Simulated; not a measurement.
# SrZrO3 (model cell, started as cubic perovskite with Zr in the octahedra): following an unstable mode, part 3 of 3

Which phase does SrZrO3 (model cell, started as cubic perovskite with Zr in the octahedra) fall into along its unstable mode, and how much energy does it gain?

DFT LDA, scalar-relativistic, plane waves, PAW; PAW set soft_1.

So far. Step 5 (Energy along the mode, all amplitudes (two of the runs …): The lowest of the steps tried is at 0.45 Å, 50.0 meV/atom below the parent; the bottom of the well need not coincide with a step. Step 7 (The new phase in its own primitive cell): The largest force component left is 0.021 meV/Å and the pressure is -0.004 GPa, within the tolerances set. The cell now holds 13.37 Å³/atom. The relaxed cell has a = 5.764, c = 13.942 Å (conventional setting).

The structure was built from a prototype and need not be the compound's stable phase.

## 8. Modes of the new phase, k-mesh 6×6×6

A relaxed structure may still be a saddle point, so its zone-centre modes are computed. The response to a homogeneous field gives the Born charges and the dielectric tensor.

The input, input.yaml:

```yaml
crystal:
  lattice:
    - [2.88196365, 1.6639024891, 4.6474008575]
    - [-2.88196365, 1.6639024891, 4.6474008575]
    - [0.0, -3.3278049782, 4.6474008575]
  atoms:
    - { symbol: Sr, position: [0.75, 0.75, 0.75] }
    - { symbol: Sr, position: [0.25, 0.25, 0.25] }
    - { symbol: Zr, position: [0.5, 0.5, 0.5] }
    - { symbol: Zr, position: [0.0, 0.0, 0.0] }
    - { symbol: O, position: [0.3225200563, 0.75, 0.1774799437] }
    - { symbol: O, position: [0.6774799437, 0.25, 0.8225200563] }
    - { symbol: O, position: [0.1774799437, 0.3225200563, 0.75] }
    - { symbol: O, position: [0.8225200563, 0.6774799437, 0.25] }
    - { symbol: O, position: [0.25, 0.8225200563, 0.6774799437] }
    - { symbol: O, position: [0.75, 0.1774799437, 0.3225200563] }
kpoints:
  mp_grid: { grid: [6, 6, 6] }
hamiltonian:
  xc: lda
  pseudopotentials: { kind: paw, paw: { folder: soft_1 }, xc_functional: pbe }
scf:
  occupations: { method: fixed }
output:
  eigenvalues: true
phonons:
  method: dfpt
  dielectric: true
  rigid_motions: translations
```

The run is started by

```bash
> dft run input.yaml --threads 4 --pin off --max-ram 16384MiB --backend cpu --events-out ev --progress --plain --runs-dir out
```

Numbers of over 12 decimals in the logs are rounded to 6 here.

Log:

```text
[...]
Crystal: 10 atoms, lattice volume = 133.714 Å³
Basis set: ecut = 420 eV, 2661 PW (Γ), exchange–correlation on 80×80×80 points (8 copies of the dense FFT grid, shifted against one another)
Bands: 50, of which v1, the nominal top of the filled ones, is band 40 counted from 1 (39 counted from 0)
Symmetry: 12 space group operations
k-points: 112 of 216 (irreducible under 1 space group operation, time reversal used)
[...]
SCF iter   1: F=—  HF=-18395.089086 eV  |F-HF|=—  |Δ(HF+E_count)|=         —  Δρ=5.63e-2  dr2=3.21e0  ethr=3.10e-3  ⟨swp⟩=5.7  Hψ=23335  notcnv=0  defer=797
[...]
SCF iter  10: F=-18394.298295 eV  HF=-18394.298295 eV  |F-HF|=3.64e-12  |Δ(HF+E_count)|=  3.64e-12  Δρ=1.10e-7  dr2=1.16e-11  ethr=1.00e-12  ⟨swp⟩=21.3  Hψ=47131  notcnv=0
SCF 1 converged in 10 iterations: F = -18394.298295 eV  dr2 = 1.16e-11
[...]
NSCF: frozen V_eff on 6 k-points
DFPT response loops at Γ: preconditioner auto → none (the input reference at scf.mixing.eps_inf says where Resta's filter doesn't serve); β = 0.50; Broyden in place of MSR1
SCF converged after 10 iterations
Free energy (F): -18394.298295 eV
[...]
Internal energy: -18394.298295 eV  (E = F + TS)
E sigma→0 (E₀):  -18394.298295 eV
Fermi energy:    9.058924 eV
[...]
--- Band table (eV; the first three rows and the last of 112) ---
  k-point 0: bands = [... 36 lower, 8.7502, 8.8671, 8.8671, 9.0589, 12.7907, 12.9234, 12.9234, 14.6389, ... 6 higher]
  k-point 1: bands = [... 36 lower, 8.6885, 8.8561, 8.8737, 8.9515, 13.0671, 13.1887, 13.2003, 15.0279, ... 6 higher]
  k-point 2: bands = [... 36 lower, 8.5213, 8.7543, 8.8383, 8.8898, 13.6822, 13.8383, 13.8668, 15.0715, ... 6 higher]
  k-point 111: bands = [... 36 lower, 8.3969, 8.3969, 8.4965, 8.4965, 14.5178, 14.5178, 14.6072, 14.6072, ... 6 higher]
--- Phonons (Γ-DFPT): 6 representative perturbations + reference, on 112 of 216 k-points (Σ response iterations 24) ---
  k mesh reduced under 1 symmetry operation, with k and −k counted as one. Each operation leaves every solved perturbation unchanged. A smaller set is not considered because the run solves the response to a homogeneous field
  ASR residual: 6.891e-5 → 0.000e0 eV/Å²; symmetrization residual: 3.183e-6 eV/Å²
  ASR residual per site (eV/Å²): 2.07e-5 2.07e-5 2.77e-5 2.77e-5 6.70e-5 6.70e-5 6.89e-5 6.89e-5 6.70e-5 6.70e-5
  Γ frequencies (cm⁻¹): -57.04 -57.04 -39.18 0.00 0.00 0.00 80.08 106.97 106.97 175.90 175.90 193.07 193.07 207.66 240.82 240.82 282.69 283.42 333.00 333.00 339.13 349.24 406.65 406.65 505.06 536.28 536.28 577.33 577.33 810.21
  ε∞ (high-frequency dielectric tensor):
        4.702288     0.000000     0.000000
        0.000000     4.702288     0.000000
        0.000000     0.000000     4.540382
  softest optical mode at Γ: -57.04 cm⁻¹; the repairs (sum rule, projections) moved no ω² at Γ by more than (1.69 cm⁻¹)²
  Born effective charges Z* (e; rows j = field, columns β = displacement):
    site 0:
         2.56524    0.00000    0.00000
        -0.00000    2.56524    0.00000
        -0.00000   -0.00000    2.35652
    site 1:
         2.56524    0.00000    0.00000
        -0.00000    2.56524    0.00000
         0.00000   -0.00000    2.35652
    site 2:
         6.02489   -0.45468    0.00000
         0.45468    6.02489    0.00000
         0.00000   -0.00000    5.73793
    site 3:
         6.02489    0.45468    0.00000
        -0.45468    6.02489    0.00000
        -0.00000   -0.00000    5.73793
    site 4:
        -3.28055    0.72256   -1.12080
         0.72256   -2.44620    0.64710
        -1.18566    0.68454   -2.69815
    site 5:
        -3.28055    0.72256   -1.12080
         0.72256   -2.44620    0.64710
        -1.18566    0.68454   -2.69815
    site 6:
        -2.02903    0.00000    0.00000
        -0.00000   -3.69772   -1.29419
         0.00000   -1.36909   -2.69815
    site 7:
        -2.02903    0.00000    0.00000
        -0.00000   -3.69772   -1.29419
         0.00000   -1.36909   -2.69815
    site 8:
        -3.28055   -0.72256    1.12080
        -0.72256   -2.44620    0.64710
         1.18566    0.68454   -2.69815
    site 9:
        -3.28055   -0.72256    1.12080
        -0.72256   -2.44620    0.64710
         1.18566    0.68454   -2.69815
  Z* charge neutrality: 1.417e-5 e pre-enforcement
  k-mesh period / interband length: 34.3 Å / 1.57 Å = 21.82 at k = (0.0000, 0.0000, 0.0000), direct gap 3.732 eV — 14 or more, which is no proof of convergence
  optical modes at Γ without the LO–TO term, one row a degenerate level:
      ω (cm⁻¹)  modes    IR ((D/Å)²/amu)
        -57.04      2             0.0000
        -39.18      1            25.9885
         80.08      1             0.0000
        106.97      2            19.0154
        175.90      2             0.0000
        193.07      2            17.9222
        207.66      1            26.2730
[...]
optical modes at Γ + LO–TO along q̂ = [1.0000, 0.0000, 0.0000]:
      ω (cm⁻¹)  modes    IR ((D/Å)²/amu)
[...]
optical modes at Γ + LO–TO along q̂ = [0.0000, 1.0000, 0.0000]:
      ω (cm⁻¹)  modes    IR ((D/Å)²/amu)
[...]
optical modes at Γ + LO–TO along q̂ = [0.0000, 0.0000, 1.0000]:
      ω (cm⁻¹)  modes    IR ((D/Å)²/amu)
[...]
240.82      2            67.4361
        282.69      1             0.0000
        283.42      1             0.0000
        333.00      2            33.8214
        334.75      1             8.2534
        339.13      1             0.0000
        349.24      1             0.0000
        406.65      2             0.0000
        536.28      2            74.0791
        577.33      2             0.0000
        717.88      1            89.8488
        810.21      1             0.0000
```

The job ended after 2 min (4 threads of Intel Xeon 6975P-C (Granite Rapids), shared host; peak memory 3 GiB).

This step gave:

```yaml
sum_rule_residual_before_enforcement: 6.89e-5 eV/Å²
miss_of_the_charge_sum_rule: 1.42e-5 e
point_group: -3m
highest_optical_mode_at_the_zone_centre_no_lo_to_term: 810.2 cm⁻¹
lowest_optical_zone_centre_mode: -57.04 cm⁻¹
mean_high_frequency_dielectric_constant: 4.648
largest_born_charge_third_of_the_trace: 5.929 e
top_of_the_zone_centre_spectrum_with_the_field: 810.2 cm⁻¹
```

Without the LO-TO term. Patterns of degenerate modes are one choice out of their space. Modes at Γ, with each element's share of the kinetic energy (negative means imaginary):

| mode | frequency (cm⁻¹) | symmetry | Sr % | Zr % | O % |
| --- | --- | --- | --- | --- | --- |
| 1 | -57.0 | Eg | 19 | 0 | 81 |
| 2 | -57.0 | Eg | 19 | 0 | 81 |
| 3 | -39.2 | A2u | 46 | 3 | 52 |
| 4 | 0.0 | acoustic | 39 | 40 | 21 |
| 5 | 0.0 | acoustic | 39 | 40 | 21 |
| 6 | 0.0 | acoustic | 39 | 40 | 21 |
| 7 | 80.1 | A2g | 96 | 0 | 4 |
| 8 | 107.0 | Eu | 23 | 3 | 73 |
| 9 | 107.0 | Eu | 23 | 3 | 73 |
| 10 | 175.9 | Eg | 81 | 0 | 19 |
| 11 | 175.9 | Eg | 81 | 0 | 19 |
| 12 | 193.1 | Eu | 28 | 50 | 21 |
| 13 | 193.1 | Eu | 28 | 50 | 21 |
| 14 | 207.7 | A2u | 15 | 54 | 30 |
| 15 | 240.8 | Eu | 10 | 26 | 65 |
| 16 | 240.8 | Eu | 10 | 26 | 65 |
| 17 | 282.7 | A1g | 0 | 0 | 100 |
| 18 | 283.4 | A1u | 0 | 65 | 35 |
| 19 | 333.0 | Eu | 0 | 78 | 22 |
| 20 | 333.0 | Eu | 0 | 78 | 22 |
| 21 | 339.1 | A1u | 0 | 35 | 65 |
| 22 | 349.2 | A2g | 4 | 0 | 96 |
| 23 | 406.6 | Eg | 0 | 0 | 100 |
| 24 | 406.6 | Eg | 0 | 0 | 100 |
| 25 | 505.1 | A2u | 0 | 3 | 97 |
| 26 | 536.3 | Eu | 0 | 2 | 98 |
| 27 | 536.3 | Eu | 0 | 2 | 98 |
| 28 | 577.3 | Eg | 0 | 0 | 100 |
| 29 | 577.3 | Eg | 0 | 0 | 100 |
| 30 | 810.2 | A2g | 0 | 0 | 100 |

Displacements in mode 2 (-57.0 cm⁻¹), the largest set to 1:
```
Sr1  0.37  0.03  0.00
Sr2 -0.37 -0.03  0.00
Zr3  0.00  0.00  0.00
Zr4  0.00  0.00  0.00
O5   0.71 -0.06 -0.91
O6  -0.71  0.06  0.91
O7   0.54  0.06 -0.09
O8  -0.54 -0.06  0.09
O9  -0.73 -0.15 -1.00
O10  0.73  0.15  1.00
```

Displacements in mode 21 (339.1 cm⁻¹), the largest set to 1:
```
Sr1  0.00  0.00  0.00
Sr2  0.00  0.00  0.00
Zr3  0.00  0.00  0.54
Zr4  0.00  0.00 -0.54
O5   0.50  0.87  0.00
O6   0.50  0.87  0.00
O7  -1.00  0.00  0.00
O8  -1.00  0.00  0.00
O9   0.50 -0.87  0.00
O10  0.50 -0.87  0.00
```

Optical modes at the zone centre, without and with the macroscopic field of the longitudinal modes; each column is sorted by frequency, so a row need not hold one and the same mode. Modes with and without the field, by row:

| rank among optical modes | no field (cm⁻¹) | q along (1, 0, 0) (cm⁻¹) | q along (0, 0, 1) (cm⁻¹) |
| --- | --- | --- | --- |
| 1 | -57 | -57 | -57 |
| 2 | -57 | -57 | -57 |
| 3 | -39.2 | -39.2 | 80.1 |
| 4 | 80.1 | 80.1 | 107 |
| 5 | 107 | 107 | 107 |
| 6 | 107 | 128.7 | 127.6 |
| 7 | 175.9 | 175.9 | 175.9 |
| 8 | 175.9 | 175.9 | 175.9 |
| 9 | 193.1 | 193.1 | 193.1 |
| 10 | 193.1 | 202.7 | 193.1 |
| 11 | 207.7 | 207.7 | 240.8 |
| 12 | 240.8 | 240.8 | 240.8 |
| 13 | 240.8 | 282.7 | 282.7 |
| 14 | 282.7 | 283.4 | 283.4 |
| 15 | 283.4 | 301.1 | 333 |
| 16 | 333 | 333 | 333 |
| 17 | 333 | 339.1 | 334.8 |
| 18 | 339.1 | 349.2 | 339.1 |
| 19 | 349.2 | 406.6 | 349.2 |
| 20 | 406.6 | 406.6 | 406.6 |
| 21 | 406.6 | 424.4 | 406.6 |
| 22 | 505.1 | 505.1 | 536.3 |
| 23 | 536.3 | 536.3 | 536.3 |
| 24 | 536.3 | 577.3 | 577.3 |
| 25 | 577.3 | 577.3 | 577.3 |
| 26 | 577.3 | 732.7 | 717.9 |
| 27 | 810.2 | 810.2 | 810.2 |

Born charge (rows field, columns displacement) (e), principal values of the symmetric part by kind of site:

| atom | atoms with these values | low | middle | high | mean |
| --- | --- | --- | --- | --- | --- |
| Sr1 | 2 | 2.36 | 2.57 | 2.57 | 2.50 |
| Zr3 | 2 | 5.74 | 6.02 | 6.02 | 5.93 |
| O5 | 6 | -4.62 | -2.03 | -1.78 | -2.81 |

In full for O5:

```
-3.28  0.72 -1.12
 0.72 -2.45  0.65
-1.19  0.68 -2.70
```

High-frequency dielectric tensor:

```
4.70 0.00 0.00
0.00 4.70 0.00
0.00 0.00 4.54
```

Transverse modes; imaginary modes are left out. Lines of the infrared spectrum (strongest = 100):

| position (cm⁻¹) | lines merged | relative intensity |
| --- | --- | --- |
| 80 | 1 | 0.0 |
| 107 | 1 | 26 |
| 176 | 1 | 0.0 |
| 193 | 1 | 24 |
| 208 | 1 | 35 |
| 241 | 1 | 91 |
| 283 | 2 | 0.0 |
| 333 | 1 | 46 |
| 339 | 1 | 0.0 |
| 349 | 1 | 0.0 |
| 407 | 1 | 0.0 |
| 505 | 1 | 63 |
| 536 | 1 | 100 |
| 577 | 1 | 0.0 |
| 810 | 1 | 0.0 |

Before it was imposed, the acoustic sum rule was missed by 6.9e-5 eV/Å² and the charge sum rule by 1.4e-5 e. Small misses are needed for a sound result but don't prove that mesh and cutoff are converged. The lowest optical mode is imaginary, 57.0i cm⁻¹, so the energy falls along it.

## 9. Summary of results

```yaml
unstable_mode_of_the_parent: q = (-0.5, -0.5, -0.5), 195i cm⁻¹
depth_at_the_lowest_point_sampled: 50.0 meV/atom
largest_atomic_shift_at_that_point: 0.45 Å
space_group_reached_within_0p01_a: R-3c
energy_gained_over_the_parent_first_relaxation_on_the_mesh_of_the_frozen_mode: 58.3 meV/atom
volume_per_atom_phase_reached: 13.4 Å³
gap_on_the_k_mesh_phase_reached: 3.73 eV
lowest_optical_zone_centre_mode_phase_reached: -57.0 cm⁻¹
highest_optical_mode_at_the_zone_centre_no_lo_to_term_phase_reached: 810 cm⁻¹
```

In words: Along this mode the structure falls into R-3c, 58.3 meV/atom below the parent. At the parent's cell the well is 49.98 meV/atom deep on the steps tried, with its lowest point at a shift of 0.45 Å. Relaxing atoms and cell changes the gain by +8.32 meV/atom against the lowest step (energies at zero smearing). The new phase still has an imaginary mode at the zone centre of its cell, so it is a saddle point on the way to a lower structure. Of the 4 patterns followed to their end from this parent, this one ends 3.93 meV/atom above the lowest, Imma. Each path keeps the symmetry of its pattern, so a lower phase may lie along a pattern not tried. The PAW files were made for PBE and serve the other functionals too. The starting cell was built on a prototype and not taken from a measurement, so the phase need not exist.

[Logs are printed without paths, hosts, clocks, repeated set-up lines and the standing remarks that a program may print on its own settings, such as how far it seeks lower states.]

[Hosts, paths, dates, database ids (printed as entryN), source tags and the programs' standing remarks are cut or masked in the printed files.]
